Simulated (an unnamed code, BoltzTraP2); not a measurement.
# KLuO2 (invented, CuAu-ordered zincblende type): deformation potentials from strained cells

Aim: how do the band edges of KLuO2 (invented, CuAu-ordered zincblende type) move and split under small strains? The cell was relaxed beforehand at this level; its volume lies 29.4 % under that of the starting entry.

Calculated with the unnamed code; DFT LDA, scalar-relativistic, plane waves, PAW.

## (1) The structure

It takes space group P-4m2 (No. 115, tetragonal). The conventional cell has a = 3.486 Å, b = 3.486 Å, c = 6.002 Å, α = 90.00°, β = 90.00°, γ = 90.00°. K has 4 O at 2.56 Å nearest. Nearest to Lu lie 4 O at 2.07 Å. Nearest to O lie 2 Lu at 2.07 Å and 2 K at 2.56 Å. Farther neighbours and most contacts between anions are not listed.

## (2) Tighter thresholds

The runs that follow take small differences, which need a base closer to rest than an ordinary relaxation gives.

Contents of input.yaml:

```yaml
crystal:
  lattice:
    - [3.4857431978, 0.0, 0.0]
    - [0.0, 3.4857431978, 0.0]
    - [0.0, 0.0, 6.0019001934]
  atoms:
    - { symbol: K, position: [0.0, 0.0, 0.0] }
    - { symbol: Lu, position: [0.5, 0.5, 0.5] }
    - { symbol: O, position: [0.0, 0.5, 0.3124641532] }
    - { symbol: O, position: [0.5, 0.0, 0.6875358468] }
kpoints:
  mp_grid: { grid: [8, 8, 4] }
hamiltonian:
  xc: lda
scf:
  occupations: { method: fixed }
output:
  forces: true
  stress: true
  eigenvalues: true
relax:
  adjacent_minimum: "off"
  f_tol: 0.001
  max_steps: 60
  cell: { stress_tol: 0.01 }
```

Started as:

```
dft run input.yaml --threads 2 --pin off --max-ram 5120MiB --backend cpu --events-out ev --progress --plain --runs-dir out
```

Numbers of over 12 decimals in the logs are rounded to 6 here.

Log:

```text
Engine: dft, x86_64-unknown-linux-gnu
Pseudopotentials: kind: paw
Pseudopotential: K, paw, valence charge 9, recommended cutoff 420 eV (normal), K.paw
Pseudopotential: Lu, paw, valence charge 25, recommended cutoff 420 eV (normal), Lu.paw
Pseudopotential: O, paw, valence charge 6, recommended cutoff 420 eV (normal), O.paw
Functional definition: SPW92
  exchange = slater_x
  correlation = pw_c
[...]
F+E_penalty+E_count = -17105.24962189 eV   max|allowed force component| = 1.534e-5 eV/Å   (the final SCF, on the basis selected at the relaxed cell)
  cell:  # Å, volume = 72.9407 Å³
    - [3.486122, 0, 0]
    - [0, 3.486122, 0.0]
    - [0, 0.0, 6.001847]
  atoms:
    - { symbol: K, position: [0, 0, 0.0] }
    - { symbol: Lu, position: [0.500000, 0.500000, 0.5] }
    - { symbol: O, position: [0, 0.500000, 0.312516] }
    - { symbol: O, position: [0.500000, 0, 0.687484] }
[key lines of the parts left out:]
SCF converged after 7 iterations
Free energy (F): -17105.249622 eV
Fermi energy:    6.457832 eV
P = ⅓ Tr σ = 0.0008 GPa (0.008 kbar)
```

Elapsed: 19 s, on 2 threads of AMD EPYC 9R45, shared host; peak memory 0.43 GiB; 23 s of CPU time.

Little changed from the start: no atom moved by 0.005 Å and no cell edge by 0.1 %.

This step gave:

```
free energy                         : -17105.2496 eV
pressure                            : 8.33e-4 GPa
energy per atom                     : -4276.3124 eV
volume per atom                     : 18.24 Å³
VBM k                               : -0.5, -0.5, 0
CBM k                               : 0, 0, 0
gap on the ground-state mesh        : 2.775 eV
direct gap on the ground-state mesh : 2.781 eV
```

## (3) Effective masses

Central differences along 13 directions give the curvature at each extremum. Two step lengths are used, which the caption names.

Contents of input.yaml:

```yaml
crystal:
  lattice:
    - [3.4861215054, 0.0, 0.0]
    - [0.0, 3.4861215054, 0.0]
    - [0.0, 0.0, 6.0018474512]
  atoms:
    - { symbol: K, position: [0.0, 0.0, 0.0] }
    - { symbol: Lu, position: [0.5, 0.5, 0.5] }
    - { symbol: O, position: [0.0, 0.5, 0.3125161673] }
    - { symbol: O, position: [0.5, 0.0, 0.6874838327] }
kpoints:
  mp_grid: { grid: [8, 8, 4] }
hamiltonian:
  xc: lda
scf:
  occupations: { method: gaussian, width: 0.01 }
  n_extra_bands: 10
output:
  eigenvalues: true
  eigenstates:
    kpoints:
      - [0.0, 0.0, 0.0]
      - [0.004438668, 0.0, 0.0]
      - [0.0, 0.004438668, 0.0]
      - [0.0, 0.0, 0.00764179]
      - [0.003138612, 0.003138612, 0.0]
      - [0.003138612, -0.003138612, 0.0]
      - [0.003138612, 0.0, 0.005403561]
      - [0.003138612, 0.0, -0.005403561]
      [... 151 more points cut here ...]
checkpoint:
  read: start.run
  write: ck
  compress: false
  write_wavefunctions: false
  write_every: 100000
```

Log:

```text
[...]
Crystal: 4 atoms, lattice volume = 72.941 Å³
Basis set: ecut = 420 eV, 1409 PW (Γ)
Bands: 33, of which v1, the nominal top of the filled ones, is band 23 counted from 1 (22 counted from 0)
Symmetry: 8 space group operations
[...]
k-points: 45 of 256 (time reversal used)
[...]
--- Band table (eV; the first three rows and the last of 45) ---
  k-point 0: bands = [... 19 lower, 5.4629, 5.4629, 6.4518, 6.4518, 9.2330, 11.7051, 12.7508, 13.9429, ... 6 higher]
  k-point 1: bands = [... 19 lower, 5.4767, 5.4767, 6.4128, 6.4128, 9.6943, 11.7301, 12.4460, 13.5020, ... 6 higher]
  k-point 2: bands = [... 19 lower, 5.4921, 5.4921, 6.3725, 6.3725, 10.7225, 10.8547, 12.6712, 12.9360, ... 6 higher]
  k-point 44: bands = [... 19 lower, 5.5563, 6.1099, 6.2692, 6.2692, 11.1290, 11.1290, 11.7053, 13.8499, ... 6 higher]
[key lines of the parts left out:]
SCF converged after 2 iterations
Free energy (F): -17105.249622 eV
Fermi energy:    7.845424 eV
```

It took 12 s on 2 threads; peak memory 0.5 GiB.

This step gave:

| Item | Value |
| --- | --- |
| gap | 2.775 eV |
| least direct gap at the extrema | 2.781 eV |

Principal masses from central differences at 0.008 and 0.03 1/Å; none where several bands meet, where no mass tensor could be fitted or where the gap at the point is too small for a parabola. Band extrema:

| band | point | k1 | k2 | k3 | valleys in the zone | degeneracy | E - E_VBM (eV) | direct gap there (eV) | m1 (m_e) | m2 (m_e) | m3 (m_e) | DOS mass of one valley (m_e) | conductivity mass (m_e) | non-parabolicity (1/eV) |
| --- | --- | --- | --- | --- | --- | --- | --- | --- | --- | --- | --- | --- | --- | --- |
| conduction | Γ | 0 | 0 | 0 | 1 | 1 | 2.775 | 2.781 | 0.427 | 0.427 | 0.525 | 0.457 | 0.455 | - |
| valence | M | -0.5 | -0.5 | 0 | 1 | 1 | 0 | 4.748 | 1.36 | 5.68 | 5.68 | 3.53 | 2.76 | - |
| valence | Γ | 0 | 0 | 0 | 1 | 2 | -0.006 | 2.781 | - | - | - | - | - | - |

The refined gap is 2.775 eV, within a few meV of the value on the ground-state mesh. Spin–orbit coupling is left out, and with these heavy atoms it can move the edges and change the masses.

## (4) Strained cell: uniform, +0.5 %

Uniform scaling of the cell gives the volume potentials and the stiffness against it.

The cell differs from the one that the last finished run ended in (a 3.486 → 3.504 Å, b 3.486 → 3.504 Å, c 6.002 → 6.032 Å).

Contents of input.yaml:

```yaml
crystal:
  lattice:
    - [3.5035521129, 0.0, 0.0]
    - [0.0, 3.5035521129, 0.0]
    - [0.0, 0.0, 6.0318566885]
  atoms:
    - { symbol: K, position: [0.0, 0.0, 0.0] }
    - { symbol: Lu, position: [0.5, 0.5, 0.5] }
    - { symbol: O, position: [0.0, 0.5, 0.3125161673] }
    - { symbol: O, position: [0.5, 0.0, 0.6874838327] }
kpoints:
  mp_grid: { grid: [6, 6, 4] }
hamiltonian:
  xc: lda
scf:
  occupations: { method: gaussian, width: 0.01 }
  n_extra_bands: 7
output:
  forces: true
  stress: true
  eigenvalues: true
  eigenstates: { kpoints: [[0.0, 0.0, 0.0], [0.5, 0.5, 0.0]] }
  write_potential: true
  volumetric_format: npy
relax:
  adjacent_minimum: "off"
  f_tol: 0.002
  max_steps: 30
```

Log:

```text
[...]
k-point 29: bands = [... 19 lower, 5.3952, 5.9582, 6.1107, 6.1107, 10.9511, 10.9511, 11.5002, 13.7001, ... 3 higher]
--- Relaxed structure (4 steps of the walk, 4 accepted, 0 SCFs on fresh bases) ---
  F+E_penalty+E_count = -17105.24613865 eV   max|allowed force component| = 2.250e-5 eV/Å
  atoms:
    - { symbol: K, position: [0, 0.0, 0.0] }
    - { symbol: Lu, position: [0.5, 0.5, 0.5] }
    - { symbol: O, position: [0, 0.5, 0.313940] }
    - { symbol: O, position: [0.5, 0.0, 0.686060] }
[key lines of the parts left out:]
SCF converged after 2 iterations
Free energy (F): -17105.246139 eV
Fermi energy:    7.658523 eV
P = ⅓ Tr σ = -1.0002 GPa (-10.002 kbar)
```

It took 11 s on 2 threads; peak memory 0.4 GiB; 14 s of CPU time.

Relaxation path:

| step | energy less that of the first step (eV) | largest force component (eV/Å) |
| --- | --- | --- |
| 1 | 0.0000 | 0.1236 |
| 2 | -0.0010 | 0.0204 |
| 3 | -0.0011 | 0.0000 |
| 4 | -0.0011 | 0.0000 |

Forces are held to the 8 operations that the run works with; a distortion that breaks them can't arise in this run.

Final coordinates:

```xyz
4
Lattice="3.5036 0.0000 0.0000 0.0000 3.5036 0.0000 0.0000 0.0000 6.0319" Properties=species:S:1:pos:R:3 pbc="T T T"
K     0.0000    0.0000    0.0000
Lu    1.7518    1.7518    3.0159
O     0.0000    1.7518    1.8936
O     1.7518    0.0000    4.1382
```

A gap read on the k-mesh alone can miss the band edges.

From the run's Fermi level; bands 1 to 23 are filled. Levels at the listed points:

| k1 | k2 | k3 | band 21 (eV) | band 22 (eV) | band 23 (eV) | band 24 (eV) | band 25 (eV) | band 26 (eV) |
| --- | --- | --- | --- | --- | --- | --- | --- | --- |
| 0 | 0 | 0 | -2.369 | -1.365 | -1.365 | 1.364 | 3.885 | 4.907 |
| 0.5 | 0.5 | 0 | -1.559 | -1.559 | -1.364 | 3.37 | 3.37 | 3.881 |

The pressure is -1.00 GPa.

## (5) Strained cell: uniform, -0.5 %

The same strain reversed: the difference of the two runs gives the linear term.

The cell differs from the one that the last finished run ended in (a 3.504 → 3.469 Å, b 3.504 → 3.469 Å, c 6.032 → 5.972 Å).

input.yaml, as its differences from that of step 4:

```diff
@@ -2,5 +2,5 @@
   lattice:
-    - [3.5035521129, 0.0, 0.0]
-    - [0.0, 3.5035521129, 0.0]
-    - [0.0, 0.0, 6.0318566885]
+    - [3.4686908978, 0.0, 0.0]
+    - [0.0, 3.4686908978, 0.0]
+    - [0.0, 0.0, 5.971838214]
   atoms:
```

Log:

```text
[...]
Crystal: 4 atoms, lattice volume = 71.852 Å³
Basis set: ecut = 420 eV, 1407 PW (Γ)
Bands: 30, of which v1, the nominal top of the filled ones, is band 23 counted from 1 (22 counted from 0)
Symmetry: 8 space group operations
[...]
k-points: 30 of 144 (time reversal used)
[...]
k-point 29: bands = [... 19 lower, 5.7378, 6.2671, 6.4318, 6.4318, 11.3114, 11.3114, 11.9138, 14.0042, ... 3 higher]
--- Relaxed structure (4 steps of the walk, 4 accepted, 0 SCFs on fresh bases) ---
  F+E_penalty+E_count = -17105.24603642 eV   max|allowed force component| = 1.332e-4 eV/Å
  atoms:
    - { symbol: K, position: [0, 0.0, 0.0] }
    - { symbol: Lu, position: [0.5, 0.5, 0.5] }
    - { symbol: O, position: [0, 0.5, 0.311114] }
    - { symbol: O, position: [0.5, 0.0, 0.688886] }
[key lines of the parts left out:]
SCF converged after 3 iterations
Free energy (F): -17105.246036 eV
Fermi energy:    8.037376 eV
P = ⅓ Tr σ = 1.0741 GPa (10.741 kbar)
```

Elapsed: 10 s, on 2 threads; peak memory 0.4 GiB; 13 s of CPU time.

The steps of the relaxation:

| step | energy less that of the first step (eV) | largest force component (eV/Å) |
| --- | --- | --- |
| 1 | 0.0000 | 0.1291 |
| 2 | -0.0011 | 0.0175 |
| 3 | -0.0011 | 0.0001 |
| 4 | -0.0011 | 0.0001 |

Forces are held to the 8 operations that the run works with; a distortion that breaks them can't arise in this run.

The relaxed structure:

```
K Lu O
1.0
     3.46869    0.00000    0.00000
     0.00000    3.46869    0.00000
     0.00000    0.00000    5.97184
K Lu O
1 1 2
Direct
  0.00000 0.00000 0.00000
  0.50000 0.50000 0.50000
  0.00000 0.50000 0.31111
  0.50000 0.00000 0.68889
```

From the run's Fermi level; bands 1 to 23 are filled. Levels at the listed points:

| k1 | k2 | k3 | band 21 (eV) | band 22 (eV) | band 23 (eV) | band 24 (eV) | band 25 (eV) | band 26 (eV) |
| --- | --- | --- | --- | --- | --- | --- | --- | --- |
| 0 | 0 | 0 | -2.397 | -1.422 | -1.422 | 1.411 | 3.833 | 4.901 |
| 0.5 | 0.5 | 0 | -1.613 | -1.613 | -1.411 | 3.35 | 3.35 | 3.945 |

The pressure is 1.07 GPa.

## (6) Strained cell: along x, +0.5 %

A stretch along x gives the potentials and stresses for that axis.

The cell differs from the one that the last finished run ended in (a 3.469 → 3.504 Å, b 3.469 → 3.486 Å, c 5.972 → 6.002 Å).

input.yaml, as its differences from that of step 5:

```diff
@@ -2,5 +2,5 @@
   lattice:
-    - [3.4686908978, 0.0, 0.0]
-    - [0.0, 3.4686908978, 0.0]
-    - [0.0, 0.0, 5.971838214]
+    - [3.5035521129, 0.0, 0.0]
+    - [0.0, 3.4861215054, 0.0]
+    - [0.0, 0.0, 6.0018474512]
   atoms:
```

Log:

```text
[...]
Crystal: 4 atoms, lattice volume = 73.305 Å³
Basis set: ecut = 420 eV, 1417 PW (Γ)
Bands: 30, of which v1, the nominal top of the filled ones, is band 23 counted from 1 (22 counted from 0)
Symmetry: 4 space group operations
[...]
k-points: 48 of 144 (time reversal used)
[...]
k-point 47: bands = [... 19 lower, 5.5023, 6.0593, 6.2089, 6.2273, 11.0565, 11.0706, 11.6364, 13.8094, ... 3 higher]
--- Relaxed structure (4 steps of the walk, 4 accepted, 0 SCFs on fresh bases) ---
  F+E_penalty+E_count = -17105.24890493 eV   max|allowed force component| = 1.180e-4 eV/Å
  atoms:
    - { symbol: K, position: [0, 0, -0.000374667] }
    - { symbol: Lu, position: [0.5, 0.500000, 0.499626] }
    - { symbol: O, position: [0, 0.500000, 0.313396] }
    - { symbol: O, position: [0.5, 0, 0.687353] }
[key lines of the parts left out:]
SCF converged after 5 iterations
Free energy (F): -17105.248905 eV
Fermi energy:    7.783994 eV
P = ⅓ Tr σ = -0.3322 GPa (-3.322 kbar)
```

Wall time 15 s (2 threads); peak memory 0.43 GiB.

Step by step:

| step | energy less that of the first step (eV) | largest force component (eV/Å) |
| --- | --- | --- |
| 1 | 0.0000 | 0.0906 |
| 2 | -0.0003 | 0.0137 |
| 3 | -0.0003 | 0.0099 |
| 4 | -0.0003 | 0.0001 |

Forces are held to the 4 operations that the run works with; a distortion that breaks them can't arise in this run.

The relaxed structure:

```xyz
4
Lattice="3.5036 0.0000 0.0000 0.0000 3.4861 0.0000 0.0000 0.0000 6.0018" Properties=species:S:1:pos:R:3 pbc="T T T"
K     0.0000    0.0000   -0.0022
Lu    1.7518    1.7431    2.9987
O     0.0000    1.7431    1.8810
O     1.7518    0.0000    4.1254
```

From the run's Fermi level; bands 1 to 23 are filled. Levels at the listed points:

| k1 | k2 | k3 | band 21 (eV) | band 22 (eV) | band 23 (eV) | band 24 (eV) | band 25 (eV) | band 26 (eV) |
| --- | --- | --- | --- | --- | --- | --- | --- | --- |
| 0 | 0 | 0 | -2.378 | -1.402 | -1.376 | 1.376 | 3.869 | 4.915 |
| 0.5 | 0.5 | 0 | -1.584 | -1.569 | -1.379 | 3.346 | 3.369 | 3.897 |

## (7) Strained cell: along x, -0.5 %

The same strain reversed: the difference of the two runs gives the linear term.

The cell differs from the one that the last finished run ended in (a 3.504 → 3.469 Å).

input.yaml, as its differences from that of step 6:

```diff
@@ -2,3 +2,3 @@
   lattice:
-    - [3.5035521129, 0.0, 0.0]
+    - [3.4686908978, 0.0, 0.0]
     - [0.0, 3.4861215054, 0.0]
```

Log:

```text
[...]
Crystal: 4 atoms, lattice volume = 72.576 Å³
Basis set: ecut = 420 eV, 1409 PW (Γ)
Bands: 30, of which v1, the nominal top of the filled ones, is band 23 counted from 1 (22 counted from 0)
Symmetry: 4 space group operations
[...]
k-points: 48 of 144 (time reversal used)
[...]
k-point 47: bands = [... 19 lower, 5.6214, 6.1614, 6.3112, 6.3301, 11.1888, 11.2021, 11.7741, 13.8907, ... 3 higher]
--- Relaxed structure (5 steps of the walk, 5 accepted, 0 SCFs on fresh bases) ---
  F+E_penalty+E_count = -17105.24896059 eV   max|allowed force component| = 1.031e-4 eV/Å
  atoms:
    - { symbol: K, position: [0.0, 0.0, 0.000373492] }
    - { symbol: Lu, position: [0.5, 0.5, 0.500376] }
    - { symbol: O, position: [0.0, 0.5, 0.311643] }
    - { symbol: O, position: [0.5, 0.0, 0.687607] }
[key lines of the parts left out:]
SCF converged after 4 iterations
Free energy (F): -17105.248961 eV
Fermi energy:    7.914776 eV
P = ⅓ Tr σ = 0.3382 GPa (3.382 kbar)
```

Elapsed: 20 s, on 2 threads; peak memory 0.43 GiB; 28 s of CPU time.

Step by step:

| step | energy less that of the first step (eV) | largest force component (eV/Å) |
| --- | --- | --- |
| 1 | 0.0000 | 0.0946 |
| 2 | -0.0003 | 0.0139 |
| 3 | -0.0004 | 0.0083 |
| 4 | -0.0004 | 0.0058 |
| 5 | -0.0004 | 0.0001 |

Forces are held to the 4 operations that the run works with; a distortion that breaks them can't arise in this run.

Final coordinates:

```cif
data_structure
_symmetry_space_group_name_H-M 'P 1'
_symmetry_Int_Tables_number 1
_cell_length_a 3.4687
_cell_length_b 3.4861
_cell_length_c 6.0018
_cell_angle_alpha 90.000
_cell_angle_beta 90.000
_cell_angle_gamma 90.000
_cell_volume 72.58
loop_
_atom_site_label
_atom_site_type_symbol
_atom_site_fract_x
_atom_site_fract_y
_atom_site_fract_z
_atom_site_occupancy
K1 K 0.00000 0.00000 0.00037 1
Lu2 Lu 0.50000 0.50000 0.50038 1
O3 O 0.00000 0.50000 0.31164 1
O4 O 0.50000 0.00000 0.68761 1
```

From the run's Fermi level; bands 1 to 23 are filled. Levels at the listed points:

| k1 | k2 | k3 | band 21 (eV) | band 22 (eV) | band 23 (eV) | band 24 (eV) | band 25 (eV) | band 26 (eV) |
| --- | --- | --- | --- | --- | --- | --- | --- | --- |
| 0 | 0 | 0 | -2.385 | -1.418 | -1.392 | 1.392 | 3.843 | 4.888 |
| 0.5 | 0.5 | 0 | -1.61 | -1.594 | -1.403 | 3.345 | 3.367 | 3.922 |

(Continued in part 2 of 2.)

[Launcher and loader lines and one remark on files are left out of these logs.]

[Logs are printed without paths, hosts, clocks, repeated set-up lines and the standing remarks that a program may print on its own settings, such as how far it seeks lower states.]

[Hosts, paths, dates, database ids (printed as entryN), source tags and the programs' standing remarks are cut or masked in the printed files.]
